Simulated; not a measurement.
# Interface layers in Ti/MgO/Ti, part 2 of 6

The clean Ti/MgO/Ti junction against two with a changed interface. Both electrodes are Ti hcp(0001); the barrier is MgO rock salt(111) (O and O faces). In the first transport cell, after relaxation, the nearest pair of electrode and barrier is Ti–O at 1.82 Å, along the normal, at the lower face and Ti–O at 1.81 Å, along the normal, at the upper one. Added layers are forced onto the same net, whatever their own spacing. All share a net of side 2.93 Å, which strains the lower electrode by +0.0 % and the barrier by -2.5 %, against typed lattice constants near PBE's. The first steps treat the bulk electrodes alone.

PBE DFT, plane waves, PAW files (the session's first sound run).

So far: The structure; Layer spacing of the electrode.

## Step 3: Relaxation, 15 atoms

System of this step: Ti/MgO/Ti. The cell holds 15 atoms: 8 Ti, 4 O and 3 Mg. Cell: a = 2.930 Å, b = 2.930 Å, c = 42.060 Å, α = 90.0°, β = 90.0°, γ = 120.0°. Vacuum lies along c.

The starting distances are typed guesses, too rough for a quantity that is exponential in distance. A short slab in vacuum serves: only the barrier and the layers next to it are taken over, and later cells can add or drop layers in the barrier's middle. The dipole correction removes the field that unlike faces would set up across the vacuum.

Contents of input.yaml:

```yaml
crystal:
  lattice:
    - [2.93, 0.0, 0.0]
    - [-1.465, 2.5374544331, 0.0]
    - [0.0, 0.0, 42.0601636222]
  atoms:
    - { symbol: Ti, position: [0.0, 0.0, 0.1902037299] }
    - { symbol: Ti, position: [0.33333333, 0.66666667, 0.2454816889] }
    - { symbol: Ti, position: [0.0, 0.0, 0.3007596479] }
    - { symbol: Ti, position: [0.33333333, 0.66666667, 0.3560376069] }
    - { symbol: O, position: [0.33333333, 0.66666667, 0.4109589339] }
    - { symbol: Mg, position: [0.66666667, 0.33333333, 0.4406392892] }
    - { symbol: O, position: [0.0, 0.0, 0.4703196446] }
    - { symbol: Mg, position: [0.33333333, 0.66666667, 0.5] }
    - { symbol: O, position: [0.66666667, 0.33333333, 0.5296803554] }
    - { symbol: Mg, position: [0.0, 0.0, 0.5593607108] }
    - { symbol: O, position: [0.33333333, 0.66666667, 0.5890410661] }
    - { symbol: Ti, position: [0.33333333, 0.66666667, 0.6439623931] }
    - { symbol: Ti, position: [0.0, 0.0, 0.6992403521] }
    - { symbol: Ti, position: [0.33333333, 0.66666667, 0.7545183111] }
    - { symbol: Ti, position: [0.0, 0.0, 0.8097962701] }
kpoints:
  mp_grid: { grid: [12, 12, 1] }
scf:
  occupations: { method: fermi_dirac, width: 0.1 }
  max_iter: 150
hamiltonian:
  xc: pbe
efield:
  axis: 3
  dipole_correction: true
relax:
  f_tol: 0.04
  max_steps: 60
output:
  forces: true
```

Run with:

```sh
$ dft run input.yaml --threads 4 --pin off --max-ram 12288MiB --backend cpu --events-out ev --progress --plain --runs-dir out
```

Numbers of over 12 decimals in the logs are rounded to 6 here.

The program printed:

```text
[...]
Crystal: 15 atoms, lattice volume = 312.706 Å³
Basis set: ecut = 420 eV, 6021 PW (Γ), exchange–correlation on 40×40×576 points (8 copies of the dense FFT grid, shifted against one another)
Bands: 90, of which v1, the nominal top of the filled ones, is band 75 counted from 1 (74 counted from 0)
Symmetry: 6 space group operations
[...]
k-points: 19 of 144 (time reversal used)
[...]
SCF iter   1: F=—  HF=-28043.459600 eV  |F-HF|=—  |Δ(HF+E_count)|=         —  Δρ=1.67e-2  dr2=1.51e1  ethr=1.77e-3  p=0.000 e·Å  D=1.72e-4 V/Å  ΔV_dip=-0.01 eV  dr2_dipole=6.31e-2  V_vac-E_F(+/−)=4.09/4.09 eV  ⟨swp⟩=8.1  Hψ=7074  notcnv=0
efield: sawtooth ramp at fractional position 0.9500 (placed from the atoms, in the widest stretch of the axis that holds none; the zero of the levels goes with the place), width 0.1000; the density the first Hamiltonian is built on has a dipole p = 0.000 e·Å; the dipole correction subtracts the counter field D = 1.72e-4 V/Å, which shifts the + side's vacuum level by -0.01 eV against the − side's; the planar-averaged density in the ramp window peaks in size at 1.7e-4 e/Å³
[...]
SCF iter   2: F=—  HF=-28043.354348 eV  |F-HF|=—  |Δ(HF+E_count)|=   1.05e-1  Δρ=3.79e-3  dr2=4.78e-1  ethr=1.77e-3  p=0.000 e·Å  D=1.01e-4 V/Å  ΔV_dip=-0.00 eV  dr2_dipole=3.07e-4  V_vac-E_F(+/−)=4.37/4.37 eV  ⟨swp⟩=1.6  Hψ=2026  notcnv=0
[...]
SCF iter   7: F=-28043.364490 eV  HF=-28043.364494 eV  |F-HF|=3.90e-6  |Δ(HF+E_count)|=   1.02e-6  Δρ=2.24e-5  dr2=5.83e-6  ethr=2.67e-8  p=0.000 e·Å  D=4.70e-6 V/Å  ΔV_dip=-0.00 eV  dr2_dipole=6.16e-9  V_vac-E_F(+/−)=4.43/4.43 eV  ⟨swp⟩=4.7  Hψ=5021  notcnv=0
WARN: efield: at this solve's end the planar-averaged density reaches 2.62e-5 e/Å³ inside the ramp window [0.9262, 0.0738] (bound 1e-5 e/Å³); the window's nearer edge stands 4.90 Å from this solve's nearest atom along the axis. Its work functions, free energy, forces, stress, dipole, levels and responses can be off, and this figure does not tell by how much. A short vacuum, a low `basis.ecutwfc` or `basis.ecutrho_ratio` and negative occupations (`scf.occupations.method`) can put density there. See the manual's quickstart, § The vacuum guard
SCF 1 converged in 7 iterations: F = -28043.364490 eV  dr2 = 5.83e-6
[...]
relax step   1: F+E_penalty+E_count = -28043.36448978 eV  Δ(F+E_penalty+E_count) = +0.000e0 eV  max|allowed force component| = 3.784e0 eV/Å  Δτ_max = 0.0000 Å  (7 SCF iters, dr2 threshold 4.00e-5 eV, accepted)
[...]
SCF iter   1: F=—  HF=-28045.789025 eV  |F-HF|=—  |Δ(HF+E_count)|=         —  Δρ=1.89e-2  dr2=9.50e0  ethr=3.10e-3  p=0.000 e·Å  D=4.70e-6 V/Å  ΔV_dip=-0.00 eV  dr2_dipole=5.20e-7  V_vac-E_F(+/−)=4.37/4.37 eV  ⟨swp⟩=5.0  Hψ=3936  notcnv=0
efield: sawtooth ramp at fractional position 0.9500 (handed on by an earlier solve), width 0.1000; the density the first Hamiltonian is built on has a dipole p = 0.000 e·Å; the dipole correction subtracts the counter field D = 4.70e-6 V/Å, which shifts the + side's vacuum level by -0.00 eV against the − side's; the planar-averaged density in the ramp window peaks in size at 2.3e-5 e/Å³
[...]
SCF iter   2: F=—  HF=-28045.653009 eV  |F-HF|=—  |Δ(HF+E_count)|=   1.36e-1  Δρ=1.15e-2  dr2=2.31e0  ethr=3.10e-3  p=0.000 e·Å  D=1.32e-6 V/Å  ΔV_dip=-0.00 eV  dr2_dipole=3.02e-6  V_vac-E_F(+/−)=4.42/4.42 eV  ⟨swp⟩=2.2  Hψ=2706  notcnv=0
[...]
SCF iter   7: F=-28045.437864 eV  HF=-28045.437869 eV  |F-HF|=4.98e-6  |Δ(HF+E_count)|=   1.83e-7  Δρ=4.89e-5  dr2=1.06e-5  ethr=4.59e-8  p=-0.000 e·Å  D=-6.38e-7 V/Å  ΔV_dip=0.00 eV  dr2_dipole=2.42e-10  V_vac-E_F(+/−)=4.42/4.42 eV  ⟨swp⟩=5.0  Hψ=4967  notcnv=0
[...]
SCF 2 converged in 7 iterations: F = -28045.437864 eV  dr2 = 1.06e-5
relax step   2: F+E_penalty+E_count = -28045.43786367 eV  Δ(F+E_penalty+E_count) = -2.073e0 eV  max|allowed force component| = 3.090e0 eV/Å  Δτ_max = 0.1948 Å  (7 SCF iters, dr2 threshold 1.00e-4 eV, accepted)
SCF iter   1: F=—  HF=-28046.614592 eV  |F-HF|=—  |Δ(HF+E_count)|=         —  Δρ=2.13e-2  dr2=8.65e0  ethr=3.10e-3  p=-0.000 e·Å  D=-6.36e-7 V/Å  ΔV_dip=0.00 eV  dr2_dipole=1.57e-5  V_vac-E_F(+/−)=4.35/4.35 eV  ⟨swp⟩=5.0  Hψ=4465  notcnv=0
[...]
SCF iter   7: F=-28045.933219 eV  HF=-28045.933230 eV  |F-HF|=1.11e-5  |Δ(HF+E_count)|=   8.87e-5  Δρ=7.97e-5  dr2=2.42e-5  ethr=6.67e-8  p=-0.000 e·Å  D=-6.54e-6 V/Å  ΔV_dip=0.00 eV  dr2_dipole=3.79e-9  V_vac-E_F(+/−)=4.42/4.42 eV  ⟨swp⟩=4.6  Hψ=7512  notcnv=0
[...]
SCF 3 converged in 7 iterations: F = -28045.933219 eV  dr2 = 2.42e-5
relax step   3: F+E_penalty+E_count = -28045.93321917 eV  Δ(F+E_penalty+E_count) = -4.954e-1 eV  max|allowed force component| = 3.485e0 eV/Å  Δτ_max = 0.1949 Å  (7 SCF iters, dr2 threshold 1.00e-4 eV, accepted)
[...]
relax step   4: F+E_penalty+E_count = -28046.45414939 eV  Δ(F+E_penalty+E_count) = -5.209e-1 eV  max|allowed force component| = 2.375e-1 eV/Å  Δτ_max = 0.1950 Å  (7 SCF iters, dr2 threshold 1.00e-4 eV, accepted)
[...]
relax step   5: F+E_penalty+E_count = -28046.60515353 eV  Δ(F+E_penalty+E_count) = -1.510e-1 eV  max|allowed force component| = 9.321e-2 eV/Å  Δτ_max = 0.1950 Å  (9 SCF iters, dr2 threshold 3.53e-6 eV, accepted)
[...]
relax step   6: F+E_penalty+E_count = -28046.66226718 eV  Δ(F+E_penalty+E_count) = -5.711e-2 eV  max|allowed force component| = 7.353e-2 eV/Å  Δτ_max = 0.1953 Å  (10 SCF iters, accepted)
[...]
SCF iter   9: F=-28046.665341 eV  HF=-28046.665341 eV  |F-HF|=2.63e-8  |Δ(HF+E_count)|=   4.18e-8  Δρ=2.34e-6  dr2=1.86e-8  ethr=6.67e-11  p=-0.000 e·Å  D=-1.25e-5 V/Å  ΔV_dip=0.00 eV  dr2_dipole=2.75e-12  V_vac-E_F(+/−)=4.40/4.40 eV  ⟨swp⟩=5.3  Hψ=5516  notcnv=0
SCF 7 converged in 9 iterations: F = -28046.665341 eV  dr2 = 1.86e-8
relax step   7: F+E_penalty+E_count = -28046.66534124 eV  Δ(F+E_penalty+E_count) = -3.074e-3 eV  max|allowed force component| = 2.545e-2 eV/Å  Δτ_max = 0.0375 Å  (9 SCF iters, accepted)
SCF converged after 9 iterations
Free energy (F): -28046.665341 eV
[...]
Internal energy: -28046.278567 eV  (E = F + TS)
E sigma→0 (E₀):  -28046.471954 eV
Entropy (-TS):   -0.386774 eV (-25.785 meV/atom)
Fermi energy:    6.596566 eV
Dipole field:    D = -0.000011 V/Å  (p = -0.000019 e·Å, saw-weighted, corrected)
Work function:   Φ+ = 4.3992 eV   Φ− = 4.3988 eV
Levels:          The Fermi level and band energies are counted from a zero that moves with the ramp; work functions are not
[...]
--- Forces (eV/Å), atoms counted from 1 ---
  atom   1  Ti     0.00000000    -0.00000000    -0.00200021
  atom   2  Ti     0.00000000     0.00000000    -0.00171630
  atom   3  Ti     0.00000000    -0.00000000     0.01509098
  atom   4  Ti     0.00000000     0.00000000     0.02069265
  atom   5  O      0.00000000    -0.00000000    -0.02516288
  atom   6  Mg     0.00000000     0.00000000    -0.00537116
  atom   7  O      0.00000000     0.00000000     0.00375391
  atom   8  Mg     0.00000000     0.00000000     0.00016996
  atom   9  O     -0.00000000    -0.00000000    -0.00394572
  atom  10  Mg     0.00000000    -0.00000000     0.00523199
  atom  11  O      0.00000000     0.00000000     0.02544775
  atom  12  Ti     0.00000000     0.00000000    -0.02067741
  atom  13  Ti     0.00000000    -0.00000000    -0.01499731
  atom  14  Ti     0.00000000     0.00000000     0.00125967
  atom  15  Ti     0.00000000    -0.00000000     0.00223162
  max |Σ_I F_I| component: 7.55e-6 eV/Å
--- Relaxed structure (7 steps of the walk, 7 accepted, 0 SCFs on fresh bases) ---
  F+E_penalty+E_count = -28046.66534124 eV   max|allowed force component| = 2.545e-2 eV/Å
  atoms:
    - { symbol: Ti, position: [3.786000738119813e-17, -1.727013635679919e-17, 0.206219] }
    - { symbol: Ti, position: [0.333333, 0.666667, 0.258052] }
    - { symbol: Ti, position: [3.491837876496361e-17, -1.7270136356799196e-17, 0.314929] }
    - { symbol: Ti, position: [0.333333, 0.666667, 0.370558] }
    - { symbol: O, position: [0.333333, 0.666667, 0.413719] }
    - { symbol: Mg, position: [0.666667, 0.333333, 0.441063] }
    - { symbol: O, position: [1.2739068262906579e-17, -1.727013635679921e-17, 0.470573] }
    - { symbol: Mg, position: [0.333333, 0.666667, 0.500014] }
    - { symbol: O, position: [0.666667, 0.333333, 0.529459] }
    - { symbol: Mg, position: [1.1709686404702629e-17, -1.7270136356799608e-17, 0.558968] }
    - { symbol: O, position: [0.333333, 0.666667, 0.586302] }
    - { symbol: Ti, position: [0.333333, 0.666667, 0.629444] }
    - { symbol: Ti, position: [-1.0285136533604975e-17, -1.7270136356799192e-17, 0.685047] }
    - { symbol: Ti, position: [0.333333, 0.666667, 0.741910] }
[...]
```

Wall time 78 s (4 threads of Arm Neoverse V2, shared host); peak memory 1.1 GiB.

This run has no spin polarisation, although Ti can carry a moment.

Step by step:

| step | energy less that of the first step (eV) | largest force component (eV/Å) |
| --- | --- | --- |
| 1 | 0.0000 | 3.7836 |
| 2 | -2.0734 | 3.0898 |
| 3 | -2.5687 | 3.4848 |
| 4 | -3.0897 | 0.2375 |
| 5 | -3.2407 | 0.0932 |
| 6 | -3.2978 | 0.0735 |
| 7 | -3.3009 | 0.0254 |

Forces are held to the 6 operations that the run works with; a distortion that breaks them can't arise in this run.

The atoms that moved most (Å):

```csv
atom,dx,dy,dz,length
Ti15,0.000,0.000,-0.675,0.675
Ti1,0.000,0.000,0.674,0.674
Ti4,0.000,0.000,0.611,0.611
Ti12,0.000,0.000,-0.611,0.611
Ti13,0.000,0.000,-0.597,0.597
Ti3,0.000,0.000,0.596,0.596
Ti14,0.000,0.000,-0.530,0.530
Ti2,0.000,0.000,0.529,0.529
```

Numbers from this step:

* free energy: -28046.6653 eV
* Fermi energy: 6.597 eV

The largest force component on a free atom ends at 0.025 eV/Å. At one or more of this run's solves the program warned of density in the dipole ramp over its bound, where dipole, forces and levels can be off.

(Continued in part 3 of 6.)

[Logs are printed without paths, hosts, clocks, repeated set-up lines and the standing remarks that a program may print on its own settings, such as how far it seeks lower states.]

[Hosts, paths, dates, database ids (printed as entryN), source tags and the programs' standing remarks are cut or masked in the printed files.]
